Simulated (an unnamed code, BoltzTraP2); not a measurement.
# Ca2C (invented, antifluorite type): band edges, effective masses and transport

Aim: where do the bands of Ca2C (invented, antifluorite type) have their extrema, how heavy are electrons and holes, and what Seebeck coefficient follows?

Calculated with the unnamed code; DFT LDA, scalar-relativistic, plane waves, PAW.

## Step 1: Set-up

The structure is cubic, space group Fm-3m (No. 225). The conventional cell has a = 5.875 Å, b = 5.875 Å, c = 5.875 Å, α = 90.00°, β = 90.00°, γ = 90.00°. Nearest to C lie 8 Ca at 2.54 Å. Nearest to Ca lie 4 C at 2.54 Å. Farther neighbours are not listed.

## Step 2: A first look on a coarse mesh

A cheap first run: it tells metal from semiconductor and sets the mesh and the occupations of what follows.

The input, input.yaml:

```yaml
crystal:
  lattice:
    - [0.0, 2.93767, 2.93767]
    - [2.93767, 0.0, 2.93767]
    - [2.93767, 2.93767, 0.0]
  atoms:
    - { symbol: C, position: [0.0, 0.0, 0.0] }
    - { symbol: Ca, position: [0.25, 0.25, 0.25] }
    - { symbol: Ca, position: [0.75, 0.75, 0.75] }
kpoints:
  mp_grid: { grid: [6, 6, 6] }
hamiltonian:
  xc: lda
scf:
  occupations: { method: gaussian, width: 0.1 }
output:
  forces: true
  stress: true
  eigenvalues: true
```

On the command line:

```
dft run input.yaml --threads 2 --pin off --max-ram 5120MiB --backend cpu --events-out ev --progress --plain --runs-dir out
```

Numbers of over 12 decimals in the logs are rounded to 6 here.

The program printed:

```text
Engine: dft, aarch64-unknown-linux-gnu
Pseudopotentials: kind: paw
Pseudopotential: C, paw, valence charge 4, recommended cutoff 420 eV (normal), C.paw
Pseudopotential: Ca, paw, valence charge 10, recommended cutoff 420 eV (normal), Ca.paw
Functional definition: SPW92
  exchange = slater_x
  correlation = pw_c
Crystal: 3 atoms, lattice volume = 50.704 Å³
Basis set: ecut = 420 eV, 965 PW (Γ)
Bands: 16, of which v1, the nominal top of the filled ones, is band 12 counted from 1 (11 counted from 0)
Symmetry: 48 space group operations
Space group: Fm-3m (ITA 225), of the structure as read, at distance tolerance 3.7e-5 Å
k-points: 16 of 216
Non-local potential: C, projectors of the file, l = 0: 2, l = 1: 2, l = 2: 1
Non-local potential: Ca, projectors of the file, l = 0: 3, l = 1: 2, l = 2: 2
PAW form: soft (Blöchl's): semilocal exchange-correlation on the pseudo side does not see the compensation charge
PAW frozen core: C, regenerated for the run's functional, and the local potential with it (the file was generated under x = pbe(κ = 0.804, μ = 0.219515), c = pbe(β = 0.066725))
PAW frozen core: Ca, regenerated for the run's functional, and the local potential with it (the file was generated under x = pbe(κ = 0.804, μ = 0.219515), c = pbe(β = 0.066725))
PAW one-centre angular grid: C, 110 points (default); XC on 64 Gauss nodes
PAW one-centre angular grid: Ca, 110 points (default); XC on 64 Gauss nodes
Initial density: superposition of atomic densities (neutral atoms: chi_scale 0, normalization atom), corrected by the library's trained network
Initial wavefunctions: pseudopotential atomic-orbital guess
Functional: x = slater, c = lda
SCF iter   1: F=—  HF=-3787.328743 eV  |F-HF|=—  |Δ(HF+E_count)|=         —  Δρ=8.85e-3  dr2=5.84e-2  ethr=1.77e-3  ⟨swp⟩=5.8  Hψ=1491  notcnv=0
preconditioner: auto → Kerker (q_TF=auto, 2.409 Å⁻¹)  [metal: Δε(μ)=0.093 eV  Ē_g=16.510 eV  σ=0.100 eV  W_gap=0.48  n_scr=14 (ndim 8)  ℏωp=23.3 eV  f_vac=0.000  D(μ)=1.40/eV (n_scr^D=14)]
SCF iter   2: F=—  HF=-3787.317392 eV  |F-HF|=—  |Δ(HF+E_count)|=   1.14e-2  Δρ=3.76e-3  dr2=3.98e-3  ethr=2.43e-4  ⟨swp⟩=1.4  Hψ=392  notcnv=0
SCF iter   3: F=—  HF=-3787.317073 eV  |F-HF|=—  |Δ(HF+E_count)|=   3.20e-4  Δρ=1.85e-3  dr2=1.09e-3  ethr=1.66e-5  ⟨swp⟩=1.1  Hψ=276  notcnv=0
SCF iter   4: F=—  HF=-3787.317075 eV  |F-HF|=—  |Δ(HF+E_count)|=   2.13e-6  Δρ=3.25e-4  dr2=8.69e-5  ethr=4.53e-6  ⟨swp⟩=1.0  Hψ=256  notcnv=0
SCF iter   5: F=—  HF=-3787.317073 eV  |F-HF|=—  |Δ(HF+E_count)|=   1.55e-6  Δρ=8.89e-5  dr2=7.87e-6  ethr=3.62e-7  ⟨swp⟩=1.0  Hψ=256  notcnv=0
SCF iter   6: F=—  HF=-3787.317072 eV  |F-HF|=—  |Δ(HF+E_count)|=   1.25e-6  Δρ=2.51e-5  dr2=5.06e-7  ethr=3.28e-8  ⟨swp⟩=2.2  Hψ=326  notcnv=0
SCF iter   7: F=-3787.317072 eV  HF=-3787.317072 eV  |F-HF|=1.52e-8  |Δ(HF+E_count)|=   2.14e-8  Δρ=5.34e-6  dr2=2.08e-8  ethr=4.17e-10  ⟨swp⟩=4.4  Hψ=845  notcnv=0
SCF 1 converged in 7 iterations: F = -3787.317072 eV  dr2 = 2.08e-8
  greatest PAW one-centre occupation: 0.996 electrons in one spin orbital (limit 2), on the Ca atom at site 2 (counted from 0), in its partial waves of l = 0
SCF converged after 7 iterations
Free energy (F): -3787.317072 eV
Harris-Foulkes:  -3787.317072 eV  (|F-HF|=1.52e-8)
Internal energy: -3787.310952 eV  (E = F + TS)
E sigma→0 (E₀):  -3787.314012 eV
Entropy (-TS):   -0.006120 eV (-2.040 meV/atom)
Fermi energy:    9.560303 eV
--- Per-component energies (eV) ---
  E_band       = -201.357928
  E_kinetic    = 651.055545
  E_local      = -1364.608563  (includes V_loc(G=0)·N_el)
  E_nonlocal   = 163.095619
  E_hartree    = 445.948823
  E_xc         = -321.493025
  E_vxc        = -403.738505  (∫ρ·V_xc dr)
  E_paw        = -1724.044168  (= ΣΔE_a)
  E_vpaw       = -139.060110  (= ΣTr[D̂ρ^β])
  E_aug_tail   = -0.000002  (compensation charges beyond the density's cutoff)
  E_ewald      = -1637.894346
  E_core_change = 0.629164  (= ΣΔE_core)
  E_smearing   = -0.006120  (= −TS)
  E_closure    = 0.000000  (closes the sum)
  Σ components = -3787.317072   (vs F -3787.317072, Δ=0.00e0)
--- Forces (eV/Å), atoms counted from 1 ---
  atom   1  C     -0.00000000     0.00000000     0.00000000
  atom   2  Ca     0.00000000     0.00000000     0.00000000
  atom   3  Ca    -0.00000000    -0.00000000    -0.00000000
  max |Σ_I F_I| component: 4.16e-17 eV/Å
--- Stress (GPa, compression-positive) ---
        9.256124       0.000000      -0.000000
        0.000000       9.256124       0.000000
       -0.000000      -0.000000       9.256124
  P = ⅓ Tr σ = 9.2561 GPa (92.561 kbar)
--- Band table (eV; the first three rows and the last of 16) ---
  k-point 0: bands = [... 8 lower, 0.8606, 7.8634, 7.8634, 7.8634, 10.9592, 11.0373, 11.0373, 16.0670]
  k-point 1: bands = [... 8 lower, 1.0829, 7.5235, 8.0733, 8.0733, 11.2789, 11.2789, 12.0012, 14.7789]
  k-point 2: bands = [... 8 lower, 1.5148, 7.3753, 8.5539, 8.5539, 11.9593, 11.9593, 12.6384, 14.6970]
  k-point 15: bands = [... 8 lower, 1.8751, 7.7396, 8.8580, 9.4883, 9.6271, 12.4274, 12.4468, 14.2305]
```

Run time: 0.77 s. Hardware: 2 threads of Arm Neoverse N1, shared host; peak memory 0.26 GiB; 1.4 s of CPU time.

In the SCF lines HF is the Harris–Foulkes energy and dr2 the Hartree energy of the density residual, in eV; the loop may stop once dr2 is under the threshold and the program's other checks hold. Hψ counts applications of the Hamiltonian.

This step gave:

```
free energy                  : -3787.3171 eV
energy at zero smearing      : -3787.3140 eV
smearing term TS             : 0.006120 eV
pressure                     : 9.256 GPa
energy per atom              : -1262.4380 eV
volume per atom              : 16.90 Å³
gap on the ground-state mesh : 0 eV
```

The cell starts compressed (9.3 GPa), and the mesh shows no gap.

## Step 3: Rough relaxation

The start is far from rest, so a rough relaxation on the coarse mesh comes first.

input.yaml, as its differences from that of step 2:

```diff
@@ -19 +19,6 @@
   eigenvalues: true
+relax:
+  adjacent_minimum: "off"
+  f_tol: 0.05
+  max_steps: 80
+  cell: { stress_tol: 0.5 }
```

The program printed:

```text
[...]
Crystal: 3 atoms, lattice volume = 50.704 Å³
Basis set: ecut = 420 eV, 965 PW (Γ)
Bands: 16, of which v1, the nominal top of the filled ones, is band 12 counted from 1 (11 counted from 0)
Symmetry: 48 space group operations
[...]
k-points: 16 of 216
[...]
SCF iter   1: F=—  HF=-3787.328744 eV  |F-HF|=—  |Δ(HF+E_count)|=         —  Δρ=8.85e-3  dr2=5.84e-2  ethr=1.77e-3  ⟨swp⟩=5.8  Hψ=1491  notcnv=0
[...]
SCF iter   7: F=-3787.317072 eV  HF=-3787.317072 eV  |F-HF|=1.54e-8  |Δ(HF+E_count)|=   2.12e-8  Δρ=5.36e-6  dr2=2.10e-8  ethr=4.17e-10  ⟨swp⟩=4.4  Hψ=845  notcnv=0
SCF 1 converged in 7 iterations: F = -3787.317072 eV  dr2 = 2.10e-8
[...]
relax step   1: F+E_penalty+E_count = -3787.31707190 eV  Δ(F+E_penalty+E_count) = +0.000e0 eV  max|allowed force component| = 3.238e-17 eV/Å  Δτ_max = 0.0000 Å  P = +9.256 GPa  Ω = 50.704 Å³  (7 SCF iters, dr2 threshold 1.00e-7 eV, accepted)
Crystal: 3 atoms, lattice volume = 58.514 Å³
Basis set: ecut = 420 eV, 1139 PW (Γ)
[...]
iter 1 solved again at ethr=1.91e-3 eV; its pass at ethr=3.10e-3 eV (dr2=4.59e-1 eV) is discarded
[...]
SCF iter   8: F=-3787.472363 eV  HF=-3787.472363 eV  |F-HF|=7.13e-9  |Δ(HF+E_count)|=   1.04e-7  Δρ=2.65e-6  dr2=1.06e-8  ethr=1.25e-9  ⟨swp⟩=4.2  Hψ=864  notcnv=0
SCF 2 converged in 8 iterations: F = -3787.472363 eV  dr2 = 1.06e-8
relax step   2: F+E_penalty+E_count = -3787.47236251 eV  Δ(F+E_penalty+E_count) = -1.553e-1 eV  max|allowed force component| = 1.820e-16 eV/Å  Δτ_max = 0.0000 Å  P = -1.623 GPa  Ω = 58.514 Å³  energy of the carried Pulay correction = -5.844e-3 eV  (8 SCF iters, dr2 threshold 3.00e-7 eV, accepted)
Crystal: 3 atoms, lattice volume = 57.200 Å³
[...]
SCF iter   6: F=-3787.480904 eV  HF=-3787.480904 eV  |F-HF|=1.66e-9  |Δ(HF+E_count)|=   2.78e-8  Δρ=2.08e-6  dr2=2.06e-9  ethr=1.41e-10  ⟨swp⟩=1.3  Hψ=769  notcnv=0
SCF 3 converged in 6 iterations: F = -3787.480904 eV  dr2 = 2.06e-9
relax step   3: F+E_penalty+E_count = -3787.48090416 eV  Δ(F+E_penalty+E_count) = -8.542e-3 eV  max|allowed force component| = 2.282e-16 eV/Å  Δτ_max = 0.0000 Å  P = -0.210 GPa  Ω = 57.200 Å³  energy of the carried Pulay correction = -4.920e-3 eV  (6 SCF iters, dr2 threshold 3.00e-7 eV, accepted)
[...]
SCF iter   6: F=-3787.489323 eV  HF=-3787.489323 eV  |F-HF|=4.09e-12  |Δ(HF+E_count)|=   2.26e-9  Δρ=4.73e-7  dr2=4.64e-11  ethr=1.25e-11  ⟨swp⟩=4.1  Hψ=831  notcnv=0
SCF 4 converged in 6 iterations: F = -3787.489323 eV  dr2 = 4.64e-11
relax step   4: F+E_penalty+E_count = -3787.48932278 eV  Δ(F+E_penalty+E_count) = -8.419e-3 eV  max|allowed force component| = 2.344e-16 eV/Å  Δτ_max = 0.0000 Å  P = -0.024 GPa  Ω = 57.200 Å³  stress off target by 2.39e-2 GPa  SCF on the basis re-selected at this cell (its energy is not comparable with the rows above)  (6 SCF iters)
basis re-selected at this cell: Δ(F+E_penalty+E_count) = -8.419e-3 eV, ΔP = +0.186 GPa vs the last step (what re-selecting the basis moved, of the pressure what is left beyond the Pulay correction that the steps carried, after the strain that the cell walked since its last selection, with what the two solves' SCF thresholds leave and, on support functions, any second-order correction that the steps lacked; it is no m [...]
SCF converged after 6 iterations
Free energy (F): -3787.489323 eV
[...]
Internal energy: -3787.487747 eV  (E = F + TS)
E sigma→0 (E₀):  -3787.488535 eV
Entropy (-TS):   -0.001576 eV (-0.525 meV/atom)
Fermi energy:    8.212400 eV
[...]
--- Stress (GPa, compression-positive) ---
       -0.023887      -0.000000      -0.000000
       -0.000000      -0.023887       0.000000
       -0.000000       0.000000      -0.023887
  P = ⅓ Tr σ = -0.0239 GPa (-0.239 kbar)
--- Band table (eV; the first three rows and the last of 16) ---
  k-point 0: bands = [... 8 lower, -0.2585, 6.8493, 6.8493, 6.8493, 9.1734, 9.7904, 9.7904, 14.1363]
  k-point 1: bands = [... 8 lower, -0.0771, 6.4122, 7.0190, 7.0190, 9.9846, 9.9846, 10.2185, 13.0064]
  k-point 2: bands = [... 8 lower, 0.2840, 6.1210, 7.3981, 7.3981, 10.5470, 10.5470, 11.1065, 12.7208]
  k-point 15: bands = [... 8 lower, 0.6169, 6.4416, 7.4760, 8.0084, 8.4656, 10.9197, 10.9836, 12.5491]
--- Relaxed structure (3 steps of the walk, 3 accepted, 1 SCFs on fresh bases) ---
  F+E_penalty+E_count = -3787.48932278 eV   max|allowed force component| = 2.344e-16 eV/Å   (the final SCF, on the basis selected at the relaxed cell)
  cell:  # Å, volume = 57.1997 Å³
    - [0, 3.058121, 3.058121]
    - [3.058121, 0, 3.058121]
    - [3.058121, 3.058121, 0]
  atoms:
    - { symbol: C, position: [0, 0, 0] }
    - { symbol: Ca, position: [0.250000, 0.250000, 0.250000] }
    - { symbol: Ca, position: [0.750000, 0.750000, 0.750000] }
```

Wall time 3.1 s (2 threads); peak memory 0.28 GiB; 5.8 s of CPU time.

Relaxation path:

```tsv
step	energy less that of the first step (eV)	largest force component (eV/Å)	pressure (GPa)	volume (Å³)
1	0.0000	0.0000	9.26	50.70
2	-0.1553	0.0000	-1.62	58.51
3	-0.1638	0.0000	-0.21	57.20
4*	-0.1723	0.0000	-0.02	57.20
```

Relaxation steps marked * repeat the geometry before them on a plane-wave basis chosen anew for their cell, so energy and pressure can jump there.

The run keeps the 48 symmetry operations that it works with, so distortions that break them were not tested.

```tsv
conventional cell, symmetrised	before	after	change
a (Å)	5.875	6.116	+4.1 %
b (Å)	5.875	6.116	+4.1 %
c (Å)	5.875	6.116	+4.1 %
volume (Å³/atom)	16.90	19.07	+12.8 %
```

The relaxed structure:

```
C Ca
1.0
     0.00000    3.05812    3.05812
     3.05812    0.00000    3.05812
     3.05812    3.05812    0.00000
C Ca
1 2
Direct
  0.00000 0.00000 0.00000
  0.25000 0.25000 0.25000
  0.75000 0.75000 0.75000
```

This step gave:

```
free energy                         : -3787.4893 eV
energy at zero smearing             : -3787.4885 eV
smearing term TS                    : 0.001576 eV
pressure                            : -0.02389 GPa
energy per atom                     : -1262.4962 eV
volume per atom                     : 19.07 Å³
VBM k                               : 0, -0.5, -0.5
CBM k                               : 0, -0.5, -0.5
gap on the ground-state mesh        : 0.1239 eV
direct gap on the ground-state mesh : 0.1239 eV
```

The relaxation ends with a pressure of -0.02 GPa.

## Step 4: Relaxing the structure

Gaps and masses hang on the geometry, which is therefore relaxed at this level first.

The input, input.yaml:

```yaml
crystal:
  lattice:
    - [0.0, 3.0581211948, 3.0581211948]
    - [3.0581211948, 0.0, 3.0581211948]
    - [3.0581211948, 3.0581211948, 0.0]
  atoms:
    - { symbol: C, position: [0.0, 0.0, 0.0] }
    - { symbol: Ca, position: [0.25, 0.25, 0.25] }
    - { symbol: Ca, position: [0.75, 0.75, 0.75] }
kpoints:
  mp_grid: { grid: [10, 10, 10] }
hamiltonian:
  xc: lda
scf:
  occupations: { method: gaussian, width: 0.01 }
output:
  forces: true
  stress: true
  eigenvalues: true
relax:
  adjacent_minimum: "off"
  f_tol: 0.005
  max_steps: 80
  cell: { stress_tol: 0.05 }
```

The program printed:

```text
[...]
Crystal: 3 atoms, lattice volume = 57.200 Å³
Basis set: ecut = 420 eV, 1139 PW (Γ)
Bands: 16, of which v1, the nominal top of the filled ones, is band 12 counted from 1 (11 counted from 0)
Symmetry: 48 space group operations
[...]
k-points: 47 of 1000
[...]
--- Relaxed structure (1 steps of the walk, 1 accepted, 1 SCFs on fresh bases) ---
[...]
cell:  # Å, volume = 57.1997 Å³
    - [0.0, 3.0581211948, 3.0581211948]
    - [3.0581211948, 0.0, 3.0581211948]
    - [3.0581211948, 3.0581211948, 0.0]
  atoms:
    - { symbol: C, position: [0.0, 0.0, 0.0] }
    - { symbol: Ca, position: [0.25, 0.25, 0.25] }
    - { symbol: Ca, position: [0.75, 0.75, 0.75] }
[key lines of the parts left out:]
SCF converged after 4 iterations
Free energy (F): -3787.488568 eV
Fermi energy:    8.196750 eV
P = ⅓ Tr σ = 0.0105 GPa (0.105 kbar)
```

The job ended after 3.8 s (2 threads; peak memory 0.33 GiB).

Little changed from the start: no atom moved by 0.005 Å and no cell edge by 0.1 %.

Numbers from this step:

```yaml
free_energy: -3787.4886 eV
pressure: 0.01052 GPa
gap_on_the_ground_state_mesh: 0.1167 eV
direct_gap_on_the_ground_state_mesh: 0.1167 eV
```

## Step 5: Tight relaxation

The runs that follow take small differences, which need a base closer to rest than an ordinary relaxation gives.

input.yaml, as its differences from that of step 4:

```diff
@@ -21,4 +21,4 @@
   adjacent_minimum: "off"
-  f_tol: 0.005
-  max_steps: 80
-  cell: { stress_tol: 0.05 }
+  f_tol: 0.001
+  max_steps: 60
+  cell: { stress_tol: 0.01 }
```

The program printed:

```text
[...]
Crystal: 3 atoms, lattice volume = 57.200 Å³
Basis set: ecut = 420 eV, 1139 PW (Γ)
Bands: 16, of which v1, the nominal top of the filled ones, is band 12 counted from 1 (11 counted from 0)
Symmetry: 48 space group operations
[...]
k-points: 47 of 1000
[...]
k-point 46: bands = [... 8 lower, 0.6237, 6.6265, 7.2618, 7.9947, 8.4976, 11.0098, 11.0539, 12.4662]
--- Relaxed structure (2 steps of the walk, 2 accepted, 1 SCFs on fresh bases) ---
[...]
cell:  # Å, volume = 57.2175 Å³
    - [0, 3.058438, 3.058438]
    - [3.058438, 0, 3.058438]
    - [3.058438, 3.058438, 0]
  atoms:
    - { symbol: C, position: [0, 0, 0] }
    - { symbol: Ca, position: [0.25, 0.25, 0.25] }
    - { symbol: Ca, position: [0.75, 0.75, 0.75] }
[key lines of the parts left out:]
SCF converged after 6 iterations
Free energy (F): -3787.488556 eV
Fermi energy:    8.193499 eV
P = ⅓ Tr σ = -0.0091 GPa (-0.091 kbar)
```

Elapsed: 5.4 s, on 2 threads; peak memory 0.33 GiB.

Little changed from the start: no atom moved by 0.005 Å and no cell edge by 0.1 %.

This step gave:

* pressure: -0.009102 GPa
* gap on the ground-state mesh: 0.1171 eV
* direct gap on the ground-state mesh: 0.1171 eV

[end of part 1 of 2]

[Launcher and loader lines and one remark on files are left out of these logs.]

[Logs are printed without paths, hosts, clocks, repeated set-up lines and the standing remarks that a program may print on its own settings, such as how far it seeks lower states.]

[Hosts, paths, dates, database ids (printed as entryN), source tags and the programs' standing remarks are cut or masked in the printed files.]
